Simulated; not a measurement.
## Li2O (111) on Zr(0001): work function and capacitance

How does Li2O (111) on Zr(0001) act as a gate dielectric or work-function layer?

Program: an electronic-structure code. Level of theory: plane-wave DFT, LDA, built-in PAW. Results are calculated unless marked as measured.

**1. The structure**

The cell holds 4 atoms: 4 Zr. Cell: a = 3.267 Å, b = 3.267 Å, c = 25.648 Å, α = 90.0°, β = 90.0°, γ = 120.0°. Vacuum lies along c.

**2. The bare metal**

The metal alone, strained to the film's lattice, gives the work function from which the change is counted. The dipole correction removes the false field that a one-sided slab makes across the periodic vacuum, so each face gets a flat vacuum level of its own.

Input file input.yaml:

```yaml
crystal:
  lattice:
    - [3.26683333, 0.0, 0.0]
    - [-1.63341666, 2.82916065, 0.0]
    - [0.0, 0.0, 25.6483894326]
  atoms:
    - { symbol: Zr, position: [0.33333333, 0.66666667, 0.350899226] }
    - { symbol: Zr, position: [0.0, 0.0, 0.450299742] }
    - { symbol: Zr, position: [0.33333333, 0.66666667, 0.549700258] }
    - { symbol: Zr, position: [0.0, 0.0, 0.649100774] }
kpoints:
  mp_grid: { grid: [12, 12, 1] }
hamiltonian:
  xc: lda
scf:
  occupations: { method: fermi_dirac, width: 0.1 }
  convergence: { dr2_threshold: 1.0e-09 }
efield:
  axis: 3
  dipole_correction: true
  ramp_position: 0.97
  ramp_width: 0.06
relax:
  f_tol: 0.005
  max_steps: 90
  constraints: [{ sites: [0, 1] }]
output:
  write_potential: true
  write_density: true
  volumetric_format: npy
```

Started as:

```sh
$ dft run input.yaml --threads 4 --pin off --max-ram 8192MiB --backend cpu --events-out ev --progress --plain --runs-dir out
```

Numbers of over 12 decimals in the logs are rounded to 6 here.

The log of the run:

```text
Engine: dft, aarch64-unknown-linux-gnu
Pseudopotentials: kind: paw
Pseudopotential: Zr, paw, valence charge 12, recommended cutoff 420 eV (normal), Zr.paw
Functional definition: SPW92
  exchange = slater_x
  correlation = pw_c
Crystal: 4 atoms, lattice volume = 237.053 Å³
Basis set: ecut = 420 eV, 4705 PW (Γ)
Bands: 29, of which v1, the nominal top of the filled ones, is band 24 counted from 1 (23 counted from 0)
Symmetry: 6 space group operations
k-points: 19 of 144 (time reversal used)
Non-local potential: Zr, projectors of the file, l = 0: 3, l = 1: 2, l = 2: 2, l = 3: 2
PAW form: soft (Blöchl's): semilocal exchange-correlation on the pseudo side does not see the compensation charge
PAW frozen core: Zr, regenerated for the run's functional, and the local potential with it (the file was generated under x = pbe(κ = 0.804, μ = 0.219515), c = pbe(β = 0.066725))
PAW one-centre angular grid: Zr, 590 points (default); XC on 64 Gauss nodes
Initial density: superposition of atomic densities (neutral atoms: chi_scale 0, normalization atom), corrected by the library's trained network
Initial wavefunctions: pseudopotential atomic-orbital guess
Functional: x = slater, c = lda
SCF iter   1: F=—  HF=-16307.563312 eV  |F-HF|=—  |Δ(HF+E_count)|=         —  Δρ=5.28e-3  dr2=4.08e-1  ethr=1.77e-3  p=0.000 e·Å  D=1.27e-13 V/Å  ΔV_dip=-0.00 eV  dr2_dipole=2.11e-9  V_vac-E_F(+/−)=4.31/4.31 eV  ⟨swp⟩=5.8  Hψ=5443  notcnv=0
efield: sawtooth ramp at fractional position 0.9700 (set: `efield.ramp_position`, or a place that a band, a saddle search or an elastic batch's reference lends), width 0.0600; the density the first Hamiltonian is built on has a dipole p = 0.000 e·Å; the dipole correction subtracts the counter field D = 1.27e-13 V/Å, which shifts the + side's vacuum level by -0.00 eV against the − side's; the planar-averaged density in the ramp window peaks in size at 2.7e-5 e/Å³
automatic band count: the SCF goes on with 34 bands, as 29 were too few: the levels above may hold too much charge
preconditioner: auto → LDOS  [metal: Δε(μ)=0.023 eV  Ē_g=3.098 eV  σ=0.100 eV  W_gap=0.06  n_scr=16 (ndim 8)  ℏωp=9.6 eV  f_vac=0.522  D(μ)=7.16/eV (n_scr^D=48)  β→1.0]
SCF iter   2: F=—  HF=-16307.552703 eV  |F-HF|=—  |Δ(HF+E_count)|=   1.06e-2  Δρ=1.30e-3  dr2=8.54e-3  ethr=8.49e-4  p=0.000 e·Å  D=6.72e-7 V/Å  ΔV_dip=-0.00 eV  dr2_dipole=3.10e-8  V_vac-E_F(+/−)=4.33/4.33 eV  ⟨swp⟩=1.4  Hψ=809  notcnv=0
SCF iter   3: F=—  HF=-16307.552599 eV  |F-HF|=—  |Δ(HF+E_count)|=   1.04e-4  Δρ=4.85e-4  dr2=3.01e-3  ethr=1.78e-5  p=0.000 e·Å  D=9.39e-7 V/Å  ΔV_dip=-0.00 eV  dr2_dipole=1.96e-9  V_vac-E_F(+/−)=4.35/4.35 eV  ⟨swp⟩=2.6  Hψ=1015  notcnv=0
SCF iter   4: F=—  HF=-16307.552488 eV  |F-HF|=—  |Δ(HF+E_count)|=   1.11e-4  Δρ=1.79e-4  dr2=2.32e-4  ethr=6.26e-6  p=0.000 e·Å  D=1.59e-7 V/Å  ΔV_dip=-0.00 eV  dr2_dipole=2.73e-10  V_vac-E_F(+/−)=4.35/4.35 eV  ⟨swp⟩=1.6  Hψ=828  notcnv=0
SCF iter   5: F=—  HF=-16307.552485 eV  |F-HF|=—  |Δ(HF+E_count)|=   2.96e-6  Δρ=5.35e-5  dr2=1.33e-5  ethr=4.83e-7  p=0.000 e·Å  D=2.20e-7 V/Å  ΔV_dip=-0.00 eV  dr2_dipole=4.09e-13  V_vac-E_F(+/−)=4.35/4.35 eV  ⟨swp⟩=2.0  Hψ=780  notcnv=0
SCF iter   6: F=—  HF=-16307.552483 eV  |F-HF|=—  |Δ(HF+E_count)|=   1.23e-6  Δρ=1.61e-5  dr2=1.32e-6  ethr=2.78e-8  p=0.000 e·Å  D=6.77e-8 V/Å  ΔV_dip=-0.00 eV  dr2_dipole=3.57e-14  V_vac-E_F(+/−)=4.36/4.36 eV  ⟨swp⟩=2.4  Hψ=970  notcnv=0
SCF iter   7: F=—  HF=-16307.552353 eV  |F-HF|=—  |Δ(HF+E_count)|=   1.30e-4  Δρ=4.90e-6  dr2=8.87e-8  ethr=2.74e-9  p=0.000 e·Å  D=1.97e-8 V/Å  ΔV_dip=-0.00 eV  dr2_dipole=1.89e-14  V_vac-E_F(+/−)=4.36/4.36 eV  ⟨swp⟩=2.0  Hψ=863  notcnv=0
SCF iter   8: F=—  HF=-16307.552353 eV  |F-HF|=—  |Δ(HF+E_count)|=   8.84e-9  Δρ=1.28e-6  dr2=8.67e-9  ethr=1.85e-10  p=0.000 e·Å  D=1.34e-8 V/Å  ΔV_dip=-0.00 eV  dr2_dipole=5.43e-14  V_vac-E_F(+/−)=4.36/4.36 eV  ⟨swp⟩=2.2  Hψ=1011  notcnv=0
SCF iter   9: F=—  HF=-16307.552353 eV  |F-HF|=—  |Δ(HF+E_count)|=   1.06e-8  Δρ=3.72e-7  dr2=1.01e-9  ethr=2.08e-12  p=-0.000 e·Å  D=-2.94e-9 V/Å  ΔV_dip=0.00 eV  dr2_dipole=2.25e-16  V_vac-E_F(+/−)=4.36/4.36 eV  ⟨swp⟩=8.5  Hψ=3766  notcnv=0
SCF iter  10: F=-16307.552353 eV  HF=-16307.552353 eV  |F-HF|=5.46e-11  |Δ(HF+E_count)|=  1.42e-10  Δρ=1.61e-7  dr2=1.23e-10  ethr=2.08e-12  p=0.000 e·Å  D=1.19e-9 V/Å  ΔV_dip=-0.00 eV  dr2_dipole=1.93e-15  V_vac-E_F(+/−)=4.36/4.36 eV  ⟨swp⟩=7.1  Hψ=3300  notcnv=0
SCF 1 converged in 10 iterations: F = -16307.552353 eV  dr2 = 1.23e-10
  greatest PAW one-centre occupation: 0.998 electrons in one spin orbital (limit 2), on the Zr atom at site 0 (counted from 0), in its partial waves of l = 0
relax step   1: F+E_penalty+E_count = -16307.55235339 eV  Δ(F+E_penalty+E_count) = +0.000e0 eV  max|allowed force component| = 8.008e-1 eV/Å  Δτ_max = 0.0000 Å  (10 SCF iters, accepted)
Bands: 34, of which v1, the nominal top of the filled ones, is band 24 counted from 1 (23 counted from 0)
Initial density: handed on by an earlier stage of this run
Initial wavefunctions: those handed on with the density
iter 1 solved again at ethr=2.94e-3 eV; its pass at ethr=3.10e-3 eV (dr2=1.41e0 eV) is discarded
SCF iter   1: F=—  HF=-16307.773315 eV  |F-HF|=—  |Δ(HF+E_count)|=         —  Δρ=8.36e-3  dr2=1.66e0  ethr=2.94e-3  p=0.000 e·Å  D=2.72e-8 V/Å  ΔV_dip=-0.00 eV  dr2_dipole=6.25e-2  V_vac-E_F(+/−)=4.38/4.38 eV  ⟨swp⟩=1.0  Hψ=2509  notcnv=0
efield: sawtooth ramp at fractional position 0.9700 (set: `efield.ramp_position`, or a place that a band, a saddle search or an elastic batch's reference lends), width 0.0600; the density the first Hamiltonian is built on has a dipole p = 0.000 e·Å; the dipole correction subtracts the counter field D = 2.72e-8 V/Å, which shifts the + side's vacuum level by -0.00 eV against the − side's; the planar-averaged density in the ramp window peaks in size at 3.4e-7 e/Å³
preconditioner: auto → LDOS  [metal: Δε(μ)=0.004 eV  Ē_g=3.209 eV  σ=0.100 eV  W_gap=0.01  n_scr=16 (ndim 8)  ℏωp=9.6 eV  f_vac=0.533  D(μ)=6.31/eV (n_scr^D=16)  β→1.0]
SCF iter   2: F=—  HF=-16307.679566 eV  |F-HF|=—  |Δ(HF+E_count)|=   9.37e-2  Δρ=4.90e-3  dr2=3.29e-1  ethr=2.94e-3  p=0.015 e·Å  D=1.17e-2 V/Å  ΔV_dip=-0.30 eV  dr2_dipole=4.70e-2  V_vac-E_F(+/−)=4.07/4.37 eV  ⟨swp⟩=2.5  Hψ=987  notcnv=0
SCF iter   3: F=—  HF=-16307.647765 eV  |F-HF|=—  |Δ(HF+E_count)|=   3.18e-2  Δρ=1.59e-3  dr2=2.78e-2  ethr=6.85e-4  p=0.006 e·Å  D=4.75e-3 V/Å  ΔV_dip=-0.12 eV  dr2_dipole=9.86e-4  V_vac-E_F(+/−)=4.24/4.36 eV  ⟨swp⟩=2.0  Hψ=1102  notcnv=0
[...]
SCF iter   5: F=—  HF=-16307.652899 eV  |F-HF|=—  |Δ(HF+E_count)|=   2.44e-5  Δρ=5.24e-5  dr2=3.20e-5  ethr=1.51e-6  p=0.003 e·Å  D=2.17e-3 V/Å  ΔV_dip=-0.06 eV  dr2_dipole=1.62e-7  V_vac-E_F(+/−)=4.31/4.36 eV  ⟨swp⟩=1.2  Hψ=661  notcnv=0
SCF iter   6: F=—  HF=-16307.652897 eV  |F-HF|=—  |Δ(HF+E_count)|=   2.01e-6  Δρ=1.43e-5  dr2=1.79e-6  ethr=6.67e-8  p=0.003 e·Å  D=1.93e-3 V/Å  ΔV_dip=-0.05 eV  dr2_dipole=3.49e-9  V_vac-E_F(+/−)=4.31/4.36 eV  ⟨swp⟩=2.1  Hψ=872  notcnv=0
SCF iter   7: F=—  HF=-16307.652765 eV  |F-HF|=—  |Δ(HF+E_count)|=   1.31e-4  Δρ=5.57e-6  dr2=1.98e-7  ethr=3.73e-9  p=0.002 e·Å  D=1.82e-3 V/Å  ΔV_dip=-0.05 eV  dr2_dipole=4.63e-11  V_vac-E_F(+/−)=4.32/4.36 eV  ⟨swp⟩=2.3  Hψ=1014  notcnv=0
SCF iter   8: F=—  HF=-16307.652765 eV  |F-HF|=—  |Δ(HF+E_count)|=   9.01e-9  Δρ=1.89e-6  dr2=2.31e-8  ethr=4.12e-10  p=0.002 e·Å  D=1.78e-3 V/Å  ΔV_dip=-0.05 eV  dr2_dipole=2.47e-9  V_vac-E_F(+/−)=4.32/4.36 eV  ⟨swp⟩=2.5  Hψ=1129  notcnv=0
SCF iter   9: F=—  HF=-16307.652765 eV  |F-HF|=—  |Δ(HF+E_count)|=   8.25e-9  Δρ=6.51e-7  dr2=1.92e-9  ethr=4.81e-11  p=0.002 e·Å  D=1.77e-3 V/Å  ΔV_dip=-0.05 eV  dr2_dipole=1.83e-13  V_vac-E_F(+/−)=4.32/4.36 eV  ⟨swp⟩=2.6  Hψ=1116  notcnv=0
SCF iter  10: F=-16307.652765 eV  HF=-16307.652765 eV  |F-HF|=1.51e-10  |Δ(HF+E_count)|=  2.67e-10  Δρ=2.11e-7  dr2=3.03e-10  ethr=2.08e-12  p=0.002 e·Å  D=1.77e-3 V/Å  ΔV_dip=-0.05 eV  dr2_dipole=2.01e-11  V_vac-E_F(+/−)=4.32/4.36 eV  ⟨swp⟩=8.0  Hψ=3596  notcnv=0
SCF 3 converged in 10 iterations: F = -16307.652765 eV  dr2 = 3.03e-10
relax step   3: F+E_penalty+E_count = -16307.65276550 eV  Δ(F+E_penalty+E_count) = -8.922e-3 eV  max|allowed force component| = 9.922e-2 eV/Å  Δτ_max = 0.0862 Å  (10 SCF iters, accepted)
SCF iter   1: F=—  HF=-16307.654793 eV  |F-HF|=—  |Δ(HF+E_count)|=         —  Δρ=9.97e-4  dr2=5.38e-2  ethr=1.05e-3  p=0.002 e·Å  D=1.77e-3 V/Å  ΔV_dip=-0.05 eV  dr2_dipole=1.19e-2  V_vac-E_F(+/−)=4.32/4.36 eV  ⟨swp⟩=2.1  Hψ=1068  notcnv=0
efield: sawtooth ramp at fractional position 0.9700 (set: `efield.ramp_position`, or a place that a band, a saddle search or an elastic batch's reference lends), width 0.0600; the density the first Hamiltonian is built on has a dipole p = 0.002 e·Å; the dipole correction subtracts the counter field D = 1.77e-3 V/Å, which shifts the + side's vacuum level by -0.05 eV against the − side's; the planar-averaged density in the ramp window peaks in size at 4.3e-7 e/Å³
preconditioner: auto → LDOS  [metal: Δε(μ)=0.017 eV  Ē_g=3.171 eV  σ=0.100 eV  W_gap=0.04  n_scr=16 (ndim 8)  ℏωp=9.6 eV  f_vac=0.531  D(μ)=6.62/eV (n_scr^D=36)  β→1.0]
SCF iter   2: F=—  HF=-16307.653670 eV  |F-HF|=—  |Δ(HF+E_count)|=   1.12e-3  Δρ=2.97e-4  dr2=7.94e-4  ethr=1.12e-4  p=0.002 e·Å  D=1.73e-3 V/Å  ΔV_dip=-0.04 eV  dr2_dipole=2.02e-5  V_vac-E_F(+/−)=4.32/4.36 eV  ⟨swp⟩=1.0  Hψ=798  notcnv=0
SCF iter   3: F=—  HF=-16307.653632 eV  |F-HF|=—  |Δ(HF+E_count)|=   3.79e-5  Δρ=1.76e-4  dr2=2.82e-4  ethr=1.65e-6  p=0.002 e·Å  D=1.84e-3 V/Å  ΔV_dip=-0.05 eV  dr2_dipole=6.17e-6  V_vac-E_F(+/−)=4.32/4.36 eV  ⟨swp⟩=2.1  Hψ=969  notcnv=0
SCF iter   4: F=—  HF=-16307.653592 eV  |F-HF|=—  |Δ(HF+E_count)|=   4.02e-5  Δρ=4.52e-5  dr2=3.53e-5  ethr=5.88e-7  p=0.003 e·Å  D=1.92e-3 V/Å  ΔV_dip=-0.05 eV  dr2_dipole=2.23e-6  V_vac-E_F(+/−)=4.31/4.36 eV  ⟨swp⟩=2.3  Hψ=866  notcnv=0
SCF iter   5: F=—  HF=-16307.653590 eV  |F-HF|=—  |Δ(HF+E_count)|=   1.78e-6  Δρ=1.07e-5  dr2=1.78e-6  ethr=7.36e-8  p=0.003 e·Å  D=1.98e-3 V/Å  ΔV_dip=-0.05 eV  dr2_dipole=8.41e-8  V_vac-E_F(+/−)=4.31/4.36 eV  ⟨swp⟩=1.3  Hψ=674  notcnv=0
SCF iter   6: F=—  HF=-16307.653460 eV  |F-HF|=—  |Δ(HF+E_count)|=   1.30e-4  Δρ=2.56e-6  dr2=6.45e-8  ethr=3.71e-9  p=0.003 e·Å  D=2.02e-3 V/Å  ΔV_dip=-0.05 eV  dr2_dipole=2.03e-10  V_vac-E_F(+/−)=4.31/4.36 eV  ⟨swp⟩=2.0  Hψ=883  notcnv=0
SCF iter   7: F=—  HF=-16307.653460 eV  |F-HF|=—  |Δ(HF+E_count)|=   6.40e-9  Δρ=1.02e-6  dr2=5.62e-9  ethr=1.34e-10  p=0.003 e·Å  D=2.04e-3 V/Å  ΔV_dip=-0.05 eV  dr2_dipole=1.06e-10  V_vac-E_F(+/−)=4.31/4.36 eV  ⟨swp⟩=2.4  Hψ=1061  notcnv=0
SCF iter   8: F=-16307.653460 eV  HF=-16307.653460 eV  |F-HF|=3.64e-11  |Δ(HF+E_count)|=  1.89e-10  Δρ=3.55e-7  dr2=6.15e-10  ethr=2.08e-12  p=0.003 e·Å  D=2.04e-3 V/Å  ΔV_dip=-0.05 eV  dr2_dipole=2.60e-11  V_vac-E_F(+/−)=4.31/4.36 eV  ⟨swp⟩=8.6  Hψ=3831  notcnv=0
SCF 4 converged in 8 iterations: F = -16307.653460 eV  dr2 = 6.15e-10
relax step   4: F+E_penalty+E_count = -16307.65346006 eV  Δ(F+E_penalty+E_count) = -6.946e-4 eV  max|allowed force component| = 1.922e-3 eV/Å  Δτ_max = 0.0171 Å  (8 SCF iters, accepted)
NSCF: frozen V_eff on 19 k-points
the band table was solved once a step of the walk had ended and its energy, with any forces and stress, was formed, with the checks that follow a solve (2934 applications of the Hamiltonian). They found nothing against the state; the energy, forces and stress were not computed again (output.eigenvalues in the input reference)
WARN: The output density's exchange-correlation potential varies sharply where the density is thin. Do not read a vacuum level from v_tot or v_xc, or from such a field of the output density. On a cell that repeats whose density bears no net charge and no dipole along the vacuum's axis use v_es (v_loc + v_h of the components); under efield.dipole_correction with no amplitude use v_es + v_field, which holds any externa [...]
SCF converged after 8 iterations
Free energy (F): -16307.653460 eV
Harris-Foulkes:  -16307.653460 eV  (|F-HF|=3.64e-11)
Internal energy: -16307.439149 eV  (E = F + TS)
E sigma→0 (E₀):  -16307.546304 eV
Entropy (-TS):   -0.214311 eV (-53.578 meV/atom)
Fermi energy:    2.866516 eV
Dipole field:    D = 0.002037 V/Å  (p = 0.002668 e·Å, saw-weighted, corrected)
Work function:   Φ+ = 4.3108 eV   Φ− = 4.3631 eV
Levels:          The Fermi level and band energies are counted from a zero that moves with the ramp; work functions are not
--- Per-component energies (eV) ---
  E_band       = -917.715420
  E_kinetic    = 1327.606347
  E_local      = -39662.267329  (includes V_loc(G=0)·N_el)
  E_nonlocal   = 340.982835
  E_hartree    = 19084.003408
  E_xc         = -637.207258
  E_vxc        = -756.333705  (∫ρ·V_xc dr)
  E_paw        = -11397.602437  (= ΣΔE_a)
  E_vpaw       = -335.715159  (= ΣTr[D̂ρ^β])
  E_aug_tail   = 0.000091  (compensation charges beyond the density's cutoff)
  E_efield     = 0.000003  (sawtooth field / dipole correction)
  E_vefield    = 0.005747  (∫n·V_field dr)
  E_ewald      = 14635.563589
  E_core_change = 1.481604  (= ΣΔE_core)
  E_smearing   = -0.214311  (= −TS)
  E_closure    = 0.000000  (closes the sum)
  Σ components = -16307.653460   (vs F -16307.653460, Δ=0.00e0)
--- Forces (eV/Å), atoms counted from 1 ---
  atom   1  Zr    -0.00000000     0.00000000     0.84101168
  atom   2  Zr     0.00000000    -0.00000000    -0.83967529
  atom   3  Zr    -0.00000000     0.00000000     0.00085195
  atom   4  Zr     0.00000000     0.00000000    -0.00192168
  max |Σ_I F_I| component: 2.67e-4 eV/Å
--- Band table (eV; the first three rows and the last of 19) ---
  k-point 0: bands = [... 20 lower, 2.6749, 2.9296, 3.4462, 3.4462, 3.5414, 3.5414, 3.5715, 3.7654, ... 6 higher]
  k-point 1: bands = [... 20 lower, 2.5527, 2.8939, 3.1546, 3.3307, 3.4370, 3.5758, 3.5792, 3.6750, ... 6 higher]
  k-point 2: bands = [... 20 lower, 2.2121, 2.5144, 2.6931, 2.9636, 3.1780, 3.3788, 3.7995, 3.8422, ... 6 higher]
  k-point 18: bands = [... 20 lower, 1.7554, 2.0374, 2.1038, 2.9340, 2.9539, 2.9731, 3.0403, 3.1608, ... 6 higher]
--- Relaxed structure (4 steps of the walk, 4 accepted, 0 SCFs on fresh bases) ---
  F+E_penalty+E_count = -16307.65346006 eV   max|allowed force component| = 1.922e-3 eV/Å
  atoms:
    - { symbol: Zr, position: [0.333333, 0.666667, 0.350899] }
    - { symbol: Zr, position: [-1.8503717008154222e-17, 2.7755575615628914e-17, 0.450300] }
    - { symbol: Zr, position: [0.333333, 0.666667, 0.549424] }
    - { symbol: Zr, position: [-1.0760637104740816e-17, 2.7755575623529614e-17, 0.640218] }
```

Run time: 14 s. Hardware: 4 threads of Arm Neoverse V1, shared host; peak memory 0.55 GiB; 53 s of CPU time.

The steps of the relaxation:

```csv
step,energy less that of the first step (eV),largest force component (eV/Å)
1,0.0000,0.8008
2,-0.0915,0.3582
3,-0.1004,0.0992
4,-0.1011,0.0019
```

The run keeps the 6 symmetry operations that it works with, so distortions that break them were not tested.

The atoms that moved most (Å):

```csv
atom,dx,dy,dz,length
Zr4,0.000,0.000,-0.228,0.228
Zr3,0.000,0.000,-0.007,0.007
```

Final coordinates:

```xyz
4
Lattice="3.2668 0.0000 0.0000 -1.6334 2.8292 0.0000 0.0000 0.0000 25.6484" Properties=species:S:1:pos:R:3
Zr    0.0000    1.8861    9.0000
Zr    0.0000    0.0000   11.5495
Zr    0.0000    1.8861   14.0918
Zr    0.0000    0.0000   16.4205
```

Numbers from this step:

```yaml
energy_at_zero_smearing: -16307.5463 eV
work_function_upper_face: 4.311 eV
work_function_lower_face: 4.363 eV
dipole_along_the_normal: 0.002668 e·Å
step_between_the_vacuum_levels: -0.05223 eV
```

Running mean over 2.549 and then 2.667 Å of the planar mean; the ramp of the sawtooth is left out. Electron's electrostatic potential energy less the Fermi level against z:

z (Å), electron's electrostatic potential energy less the Fermi level (eV) and a bar from the least value:
```
      3.0       4.36 ##############################
      3.5       4.36 ##############################
      4.0       4.35 ##############################
      4.5       4.33 ##############################
      5.0       4.27 ##############################
      5.5       4.11 #############################
      6.0       3.65 ############################
      6.5       2.58 ##########################
      7.0       0.78 ######################
      7.5      -1.41 #################
      8.0      -3.63 ############
      8.5      -5.63 #######
      9.0      -7.11 ####
      9.5      -7.83 ##
     10.0      -8.00 ##
     10.5      -7.99 ##
     11.0      -7.97 ##
     11.5      -7.99 ##
     12.0      -8.01 ##
     12.5      -8.03 ##
     13.0      -8.06 ##
     13.5      -8.19 #
     14.0      -8.46 #
     14.5      -8.71 
     15.0      -8.83 
     15.5      -8.83 
     16.0      -8.50 #
     16.5      -7.41 ###
     17.0      -5.54 #######
     17.5      -3.34 ############
     18.0      -1.08 ##################
     18.5       1.08 #######################
     19.0       2.76 ##########################
     19.5       3.71 #############################
     20.0       4.10 #############################
     20.5       4.24 ##############################
     21.0       4.29 ##############################
     21.5       4.30 ##############################
     22.0       4.31 ##############################
     22.5       4.31 ##############################
```

The relaxation took 4 steps and lowered the energy by 0.10 eV; the largest force on the free atoms ends at 0.0019 eV/Å.

The work function of the upper face is 4.31 eV.

[end of part 1 of 6]

[Logs are printed without paths, hosts, clocks, repeated set-up lines and the standing remarks that a program may print on its own settings, such as how far it seeks lower states.]

[Hosts, paths, dates, database ids (printed as entryN), source tags and the programs' standing remarks are cut or masked in the printed files.]

[Maps of the electrostatic potential energy from the program leave out the sawtooth potential of an applied field or a dipole correction, so their vacuum need not be flat; planar profiles and work functions include it.]
